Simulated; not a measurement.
# Cd2C (model cell, started as cuprite): phonon inputs changed

Which inputs matter for the phonons of Cd2C (model cell, started as cuprite), and which break the run?

Main program and level: unnamed code; DFT PBEsol, scalar-relativistic, plane waves, PAW.

The structure was built from a prototype and need not be the compound's stable phase.

### 1. Set-up

Symmetry: Pn-3m, No. 224, cubic system. The conventional cell has a = 4.881 Å, b = 4.881 Å, c = 4.881 Å, α = 90.00°, β = 90.00°, γ = 90.00°. C has 4 Cd at 2.11 Å nearest. Nearest to Cd lie 2 C at 2.11 Å. Farther neighbours are not listed.

### 2. Zone-centre response

The cell comes from relaxations at this level that are not shown. The zone centre comes first: it holds the modes that light can see, as far as symmetry allows. The response to a homogeneous field gives the Born charges and the dielectric tensor, and its change with displacement the Raman tensors.

File input.yaml:

```yaml
crystal:
  lattice:
    - [4.8809957163, 0.0, 0.0]
    - [0.0, 4.8809957163, 0.0]
    - [0.0, 0.0, 4.8809957163]
  atoms:
    - { symbol: C, position: [0.0, 0.0, 0.0] }
    - { symbol: C, position: [0.5, 0.5, 0.5] }
    - { symbol: Cd, position: [0.25, 0.25, 0.25] }
    - { symbol: Cd, position: [0.75, 0.75, 0.25] }
    - { symbol: Cd, position: [0.75, 0.25, 0.75] }
    - { symbol: Cd, position: [0.25, 0.75, 0.75] }
kpoints:
  mp_grid: { grid: [6, 6, 6] }
hamiltonian:
  xc: pbesol
scf:
  occupations: { method: fixed }
output:
  eigenvalues: true
phonons:
  method: dfpt
  dielectric: true
  rigid_motions: translations
  raman: true
```

On the command line:

```console
dft run input.yaml --threads 8 --pin off --max-ram 14336MiB --backend cpu --events-out ev --progress --plain --runs-dir out
```

Numbers of over 12 decimals in the logs are rounded to 6 here.

Output:

```text
Engine: dft, aarch64-unknown-linux-gnu
Pseudopotentials: kind: paw
Pseudopotential: C, paw, valence charge 4, recommended cutoff 420 eV (normal), C.paw
Pseudopotential: Cd, paw, valence charge 20, recommended cutoff 420 eV (normal), Cd.paw
Functional definition: PBEsol
  exchange = pbesol_x
  correlation = pbesol_c
Crystal: 6 atoms, lattice volume = 116.285 Å³
Basis set: ecut = 420 eV, 2301 PW (Γ), exchange–correlation on 72×72×72 points (8 copies of the dense FFT grid, shifted against one another)
Bands: 53, of which v1, the nominal top of the filled ones, is band 44 counted from 1 (43 counted from 0)
Symmetry: 48 space group operations
k-points: 68 of 216 (irreducible under 2 space group operations, time reversal used)
Non-local potential: C, projectors of the file, l = 0: 2, l = 1: 2, l = 2: 1
Non-local potential: Cd, projectors of the file, l = 0: 3, l = 1: 2, l = 2: 2, l = 3: 1
PAW form: soft (Blöchl's): semilocal exchange-correlation on the pseudo side does not see the compensation charge
PAW frozen core: C, regenerated for the run's functional, and the local potential with it (the file was generated under x = pbe(κ = 0.804, μ = 0.219515), c = pbe(β = 0.066725))
PAW frozen core: Cd, regenerated for the run's functional, and the local potential with it (the file was generated under x = pbe(κ = 0.804, μ = 0.219515), c = pbe(β = 0.066725))
PAW one-centre angular grid: C, 110 points (default); XC on 64 Gauss nodes
PAW one-centre angular grid: Cd, 590 points (default); XC on 64 Gauss nodes
Initial density: superposition of atomic densities (neutral atoms: chi_scale 0, normalization atom), corrected by the library's trained network
Initial wavefunctions: pseudopotential atomic-orbital guess
Functional: x = pbesol(κ = 0.804, μ = 0.123457), c = pbesol(β = 0.046)
SCF iter   1: F=—  HF=-33224.100653 eV  |F-HF|=—  |Δ(HF+E_count)|=         —  Δρ=7.86e-3  dr2=8.58e-2  ethr=1.77e-3  ⟨swp⟩=4.9  Hψ=10598  notcnv=0  defer=469
preconditioner: auto → Resta (q_TF=auto, 2.604 Å⁻¹)  ε∞=6.0  [insulator: Δε(μ)=0.455 eV  Ē_g=11.520 eV  n_scr=32 (ndim 8)  ℏωp=25.8 eV  f_vac=0.013  ε∞_Penn≈6.0]
SCF iter   2: F=—  HF=-33224.079276 eV  |F-HF|=—  |Δ(HF+E_count)|=   2.14e-2  Δρ=1.81e-3  dr2=4.91e-3  ethr=9.75e-5  ⟨swp⟩=3.0  Hψ=6203  notcnv=0  defer=470
SCF iter   3: F=—  HF=-33224.078354 eV  |F-HF|=—  |Δ(HF+E_count)|=   9.21e-4  Δρ=6.97e-4  dr2=4.92e-4  ethr=5.58e-6  ⟨swp⟩=2.1  Hψ=5149  notcnv=0  defer=470
SCF iter   4: F=—  HF=-33224.078372 eV  |F-HF|=—  |Δ(HF+E_count)|=   1.76e-5  Δρ=1.16e-4  dr2=1.32e-5  ethr=5.59e-7  ⟨swp⟩=2.9  Hψ=6485  notcnv=0  defer=214
SCF iter   5: F=—  HF=-33224.078392 eV  |F-HF|=—  |Δ(HF+E_count)|=   2.06e-5  Δρ=2.78e-5  dr2=7.64e-7  ethr=1.50e-8  ⟨swp⟩=2.6  Hψ=5183  notcnv=0  defer=169
SCF iter   6: F=—  HF=-33224.078383 eV  |F-HF|=—  |Δ(HF+E_count)|=   9.84e-6  Δρ=1.52e-5  dr2=2.51e-7  ethr=8.68e-10  ⟨swp⟩=2.0  Hψ=6103  notcnv=0  defer=166
SCF iter   7: F=—  HF=-33224.078383 eV  |F-HF|=—  |Δ(HF+E_count)|=   4.79e-8  Δρ=3.32e-6  dr2=1.23e-8  ethr=2.85e-10  ⟨swp⟩=2.0  Hψ=5323  notcnv=0  defer=166
SCF iter   8: F=—  HF=-33224.078383 eV  |F-HF|=—  |Δ(HF+E_count)|=   6.84e-9  Δρ=6.97e-7  dr2=6.93e-10  ethr=1.40e-11  ⟨swp⟩=2.1  Hψ=5292  notcnv=0  defer=166
SCF iter   9: F=-33224.078383 eV  HF=-33224.078383 eV  |F-HF|=7.28e-12  |Δ(HF+E_count)|=  3.93e-10  Δρ=8.34e-8  dr2=8.36e-12  ethr=1.00e-12  ⟨swp⟩=11.5  Hψ=18609  notcnv=0
SCF 1 converged in 9 iterations: F = -33224.078383 eV  dr2 = 8.36e-12
  greatest PAW one-centre occupation: 1.000 electrons in one spin orbital (limit 2), on the Cd atom at site 5 (counted from 0), in its partial waves of l = 0
DFPT response loops at Γ: preconditioner auto → Resta (q_TF=auto, 2.604 Å⁻¹)  ε∞=10.2 (no band partly filled); β = 1.00, the filter's whole step (`scf.mixing.beta` (0.50) is not read by the response loops at its default; to damp them type it under 1.00, their step now; it binds the ground state too); Broyden in place of MSR1
── the response to a field inside a basis, on 10×10×10 k-points: an SCF that follows is theirs, and a resumed run solves both again ──
Bands: 45, of which v1, the nominal top of the filled ones, is band 44 counted from 1 (43 counted from 0)
k-points: 35
Initial density: handed on by an earlier stage of this run
Initial wavefunctions: pseudopotential atomic-orbital guess (no wavefunctions were taken with the density)
Eigensolver: Dense (35 Hₖ)
SCF iter   1: F=—  HF=-33223.976156 eV  |F-HF|=—  |Δ(HF+E_count)|=         —  Δρ=2.20e-4  dr2=2.07e-5  ethr=1.00e-1
preconditioner: auto → Resta (q_TF=auto, 2.604 Å⁻¹)  ε∞=9.7  [insulator: Δε(μ)=0.710 eV  Ē_g=8.742 eV  n_scr=32 (ndim 8)  ℏωp=25.8 eV  f_vac=0.007  ε∞_Penn≈9.7]
SCF iter   2: F=—  HF=-33223.976161 eV  |F-HF|=—  |Δ(HF+E_count)|=   5.39e-6  Δρ=1.21e-4  dr2=6.83e-6  ethr=2.35e-8
SCF iter   3: F=—  HF=-33223.976163 eV  |F-HF|=—  |Δ(HF+E_count)|=   2.15e-6  Δρ=2.38e-5  dr2=6.34e-7  ethr=7.76e-9
SCF iter   4: F=—  HF=-33223.976163 eV  |F-HF|=—  |Δ(HF+E_count)|=   1.07e-7  Δρ=7.92e-6  dr2=3.68e-8  ethr=7.21e-10
SCF iter   5: F=—  HF=-33223.976163 eV  |F-HF|=—  |Δ(HF+E_count)|=   2.93e-8  Δρ=9.31e-7  dr2=9.22e-10  ethr=4.19e-11
SCF iter   6: F=-33223.976163 eV  HF=-33223.976163 eV  |F-HF|=1.46e-11  |Δ(HF+E_count)|=  5.17e-10  Δρ=2.91e-7  dr2=9.05e-11  ethr=1.05e-12
SCF 1 converged in 6 iterations: F = -33223.976163 eV  dr2 = 9.05e-11
  greatest PAW one-centre occupation: 1.000 electrons in one spin orbital (limit 2), on the Cd atom at site 3 (counted from 0), in its partial waves of l = 0
DFPT response loops at Γ: preconditioner auto → Resta (q_TF=auto, 2.604 Å⁻¹)  ε∞=9.2 (no band partly filled); β = 1.00, the filter's whole step (`scf.mixing.beta` (0.50) is not read by the response loops at its default; to damp them type it under 1.00, their step now; it binds the ground state too); Broyden in place of MSR1
DFPT response loops at Γ: mixed as the last ones told, above
WARN: field response: ε∞ stands inside a basis, on 10×10×10 points; the force constants stand on the 6×6×6 k-mesh, whose period is 8.94 times the interband length at k = (0.0000, 0.0000, 0.0000), direct gap 1.141 eV, under 14: take them and everything formed from them as unconverged, and compare with a denser kpoints.mp_grid
SCF converged after 9 iterations
Free energy (F): -33224.078383 eV
Harris-Foulkes:  -33224.078383 eV  (|F-HF|=7.28e-12)
Internal energy: -33224.078383 eV  (E = F + TS)
E sigma→0 (E₀):  -33224.078383 eV
Fermi energy:    10.094999 eV
--- Per-component energies (eV) ---
  E_band       = -1784.955270
  E_kinetic    = 2189.083879
  E_local      = -13398.584591  (includes V_loc(G=0)·N_el)
  E_nonlocal   = 192.511147
  E_hartree    = 6195.967028
  E_xc         = -796.224501
  E_vxc        = -1001.507089  (∫ρ·V_xc dr)
  E_paw        = -16237.122166  (= ΣΔE_a)
  E_vpaw       = -2158.392862  (= ΣTr[D̂ρ^β])
  E_aug_tail   = 0.000058  (compensation charges beyond the density's cutoff)
  E_ewald      = -11371.119276
  E_core_change = 1.410040  (= ΣΔE_core)
  E_smearing   = -0.000000  (= −TS)
  E_closure    = -0.000000  (closes the sum)
  Σ components = -33224.078383   (vs F -33224.078383, Δ=0.00e0)
--- Band table (eV; the first three rows and the last of 68) ---
  k-point 0: bands = [... 40 lower, 8.9684, 9.5364, 9.5364, 9.5364, 10.6771, 10.6771, 11.5690, 16.7381, ... 5 higher]
  k-point 1: bands = [... 40 lower, 8.9716, 8.9716, 9.6082, 9.6082, 10.9398, 11.9229, 12.2301, 15.7964, ... 5 higher]
  k-point 2: bands = [... 40 lower, 8.9862, 8.9862, 9.7386, 9.7386, 11.6871, 13.3361, 13.7471, 14.2529, ... 5 higher]
  k-point 67: bands = [... 40 lower, 7.6515, 7.7408, 7.7408, 7.7408, 13.5511, 13.5511, 13.5511, 15.9525, ... 5 higher]
--- Phonons (Γ-DFPT): 2 representative perturbations + reference, on 68 of 216 k-points (Σ response iterations 7) ---
  k mesh reduced under 2 symmetry operations, with k and −k counted as one. Each operation leaves every solved perturbation unchanged. A smaller set is not considered because the run solves the response to a homogeneous field
  ASR residual: 1.826e-5 → 0.000e0 eV/Å²; symmetrization residual: 6.257e-7 eV/Å²
  ASR residual per site (eV/Å²): 1.83e-5 1.83e-5 1.71e-5 1.71e-5 1.71e-5 1.71e-5
  Γ frequencies (cm⁻¹): 0.00 0.00 0.00 56.87 56.87 56.87 113.06 113.06 113.06 117.63 117.63 237.26 533.11 533.11 533.11 598.39 598.39 598.39
  ε∞ (high-frequency dielectric tensor):
       12.220236    -0.000000    -0.000000
       -0.000000    12.220236     0.000000
       -0.000000     0.000000    12.220236
  ε⁰ (static dielectric tensor: ions relaxed, cell fixed):
       13.796177     0.000000    -0.000000
        0.000000    13.796177    -0.000000
       -0.000000    -0.000000    13.796177
  ε⁰ − ε∞ (ionic part):
        1.575942     0.000000    -0.000000
        0.000000     1.575942    -0.000000
       -0.000000    -0.000000     1.575942
  softest optical mode at Γ: 56.87 cm⁻¹; the repairs (sum rule, projections) moved no ω² at Γ by more than (0.82 cm⁻¹)²
  Born effective charges Z* (e; rows j = field, columns β = displacement):
    site 0:
        -2.56508   -0.00000   -0.00000
         0.00000   -2.56508    0.00000
         0.00000    0.00000   -2.56508
    site 1:
        -2.56508   -0.00000   -0.00000
        -0.00000   -2.56508    0.00000
         0.00000    0.00000   -2.56508
    site 2:
         1.28254    0.76785    0.76785
         0.76785    1.28254    0.76785
         0.76785    0.76785    1.28254
    site 3:
         1.28254    0.76785   -0.76785
         0.76785    1.28254   -0.76785
        -0.76785   -0.76785    1.28254
    site 4:
         1.28254   -0.76785    0.76785
        -0.76785    1.28254   -0.76785
         0.76785   -0.76785    1.28254
    site 5:
         1.28254   -0.76785   -0.76785
        -0.76785    1.28254    0.76785
        -0.76785    0.76785    1.28254
  Z* charge neutrality: 3.577e-3 e pre-enforcement
  solved inside a basis spanned on kpoints, on 10×10×10 k-points transformed towards the longest dipole: ε∞ is read to err by 5.2e-2, Z* by 2.2e-2 e (field_mesh: kpoints solves on kpoints); Z* is corrected for what the basis lacks
  Raman tensors (in the event stream and the table raman_tensors.tsv): an entry may err by 5.4e-2 Å², one of the second-order susceptibility by 5.2e-18 pm/V (basis, points and sum rule); their sum over the sites missed zero by 3.553e-15 Å² ahead of its enforcement
  optical modes at Γ without the LO–TO term, one row a degenerate level:
      ω (cm⁻¹)  modes    IR ((D/Å)²/amu)  static Raman (Å⁴/amu)  depolarisation
         56.87      3             0.0000                 0.0000               —
        113.06      3             0.3522                 0.0000               —
        117.63      2             0.0000                 0.0000               —
        237.26      1             0.0000                 0.0000               —
        533.11      3             0.0000               379.1035           0.750
        598.39      3            82.4318                 0.0000               —
  optical modes at Γ + LO–TO along q̂ = [1.0000, 0.0000, 0.0000]:
      ω (cm⁻¹)  modes    IR ((D/Å)²/amu)  static Raman (Å⁴/amu)  depolarisation
         56.87      3             0.0000                 0.0000               —
        113.06      2             0.2348                 0.0000               —
        113.76      1             0.0937                 0.0000               —
        117.63      2             0.0000                 0.0000               —
        237.26      1             0.0000                 0.0000               —
        533.11      3             0.0000               379.1035           0.750
        598.39      2            54.9545                 0.0000               —
        631.92      1            27.5010                 0.0000               —
  optical modes at Γ + LO–TO along q̂ = [0.0000, 1.0000, 0.0000]:
      ω (cm⁻¹)  modes    IR ((D/Å)²/amu)  static Raman (Å⁴/amu)  depolarisation
         56.87      3             0.0000                 0.0000               —
        113.06      2             0.2348                 0.0000               —
        113.76      1             0.0937                 0.0000               —
        117.63      2             0.0000                 0.0000               —
        237.26      1             0.0000                 0.0000               —
        533.11      3             0.0000               379.1035           0.750
        598.39      2            54.9545                 0.0000               —
        631.92      1            27.5010                 0.0000               —
  optical modes at Γ + LO–TO along q̂ = [0.0000, 0.0000, 1.0000]:
      ω (cm⁻¹)  modes    IR ((D/Å)²/amu)  static Raman (Å⁴/amu)  depolarisation
         56.87      3             0.0000                 0.0000               —
        113.06      2             0.2348                 0.0000               —
        113.76      1             0.0937                 0.0000               —
        117.63      2             0.0000                 0.0000               —
        237.26      1             0.0000                 0.0000               —
        533.11      3             0.0000               379.1035           0.750
        598.39      2            54.9545                 0.0000               —
        631.92      1            27.5010                 0.0000               —
```

Elapsed: 3.4 min, on 8 threads of Arm Neoverse V2, shared host; peak memory 3.2 GiB.

This step gave:

```yaml
gap_on_the_k_mesh: 0.5821 eV
volume_per_atom: 19.38 Å³
sum_rule_residual_before_enforcement: 1.83e-5 eV/Å²
miss_of_the_charge_sum_rule: 0.003577 e
estimated_error_of_the_dielectric_tensor: 0.05246
estimated_error_of_the_born_charges: 0.02203 e
point_group: m-3m
highest_optical_mode_at_the_zone_centre_no_lo_to_term: 598.4 cm⁻¹
lowest_optical_zone_centre_mode: 56.87 cm⁻¹
mean_high_frequency_dielectric_constant: 12.22
largest_born_charge_third_of_the_trace: -2.565 e
mean_static_dielectric_constant: 13.80
top_of_the_zone_centre_spectrum_with_the_field: 631.9 cm⁻¹
```

Without the LO-TO term. Patterns of degenerate modes are one choice out of their space. The modes at Γ (shares of kinetic energy by element, %):

```tsv
mode	frequency (cm⁻¹)	symmetry	C %	Cd %
1	0.0	acoustic	5	95
2	0.0	acoustic	5	95
3	0.0	acoustic	5	95
4	56.9	T2u	0	100
5	56.9	T2u	0	100
6	56.9	T2u	0	100
7	113.1	T1u	6	94
8	113.1	T1u	6	94
9	113.1	T1u	6	94
10	117.6	Eu	0	100
11	117.6	Eu	0	100
12	237.3	A2u	0	100
13	533.1	T2g	100	0
14	533.1	T2g	100	0
15	533.1	T2g	100	0
16	598.4	T1u	89	11
17	598.4	T1u	89	11
18	598.4	T1u	89	11
```

Displacements in mode 6 (56.9 cm⁻¹), the largest set to 1:
```
C1   0.00  0.00  0.00
C2   0.00  0.00  0.00
Cd3  0.82 -0.56 -0.26
Cd4  0.44 -0.18  0.26
Cd5 -0.44  0.56  1.00
Cd6 -0.82  0.18 -1.00
```

Displacements in mode 15 (533.1 cm⁻¹), the largest set to 1:
```
C1   0.08 -0.23 -1.00
C2  -0.08  0.23  1.00
Cd3  0.00  0.00  0.00
Cd4  0.00  0.00  0.00
Cd5  0.00  0.00  0.00
Cd6  0.00  0.00  0.00
```

Before it was imposed, the acoustic sum rule was missed by 1.8e-5 eV/Å² and the charge sum rule by 0.0036 e. Small misses are needed for a sound result but don't prove that mesh and cutoff are converged. The lowest optical mode is real, 56.9 cm⁻¹.

The log warns of the k mesh: “the force constants stand on the 6×6×6 k-mesh, whose period is 8.94 times the interband length at k = (0.0000, 0.0000, 0.0000), direct gap 1.141 eV, under 14: take them and everything formed from them as unconverged”.

(Continued in part 2 of 3.)

[Logs are printed without paths, hosts, clocks, repeated set-up lines and the standing remarks that a program may print on its own settings, such as how far it seeks lower states.]

[Hosts, paths, dates, database ids (printed as entryN), source tags and the programs' standing remarks are cut or masked in the printed files.]
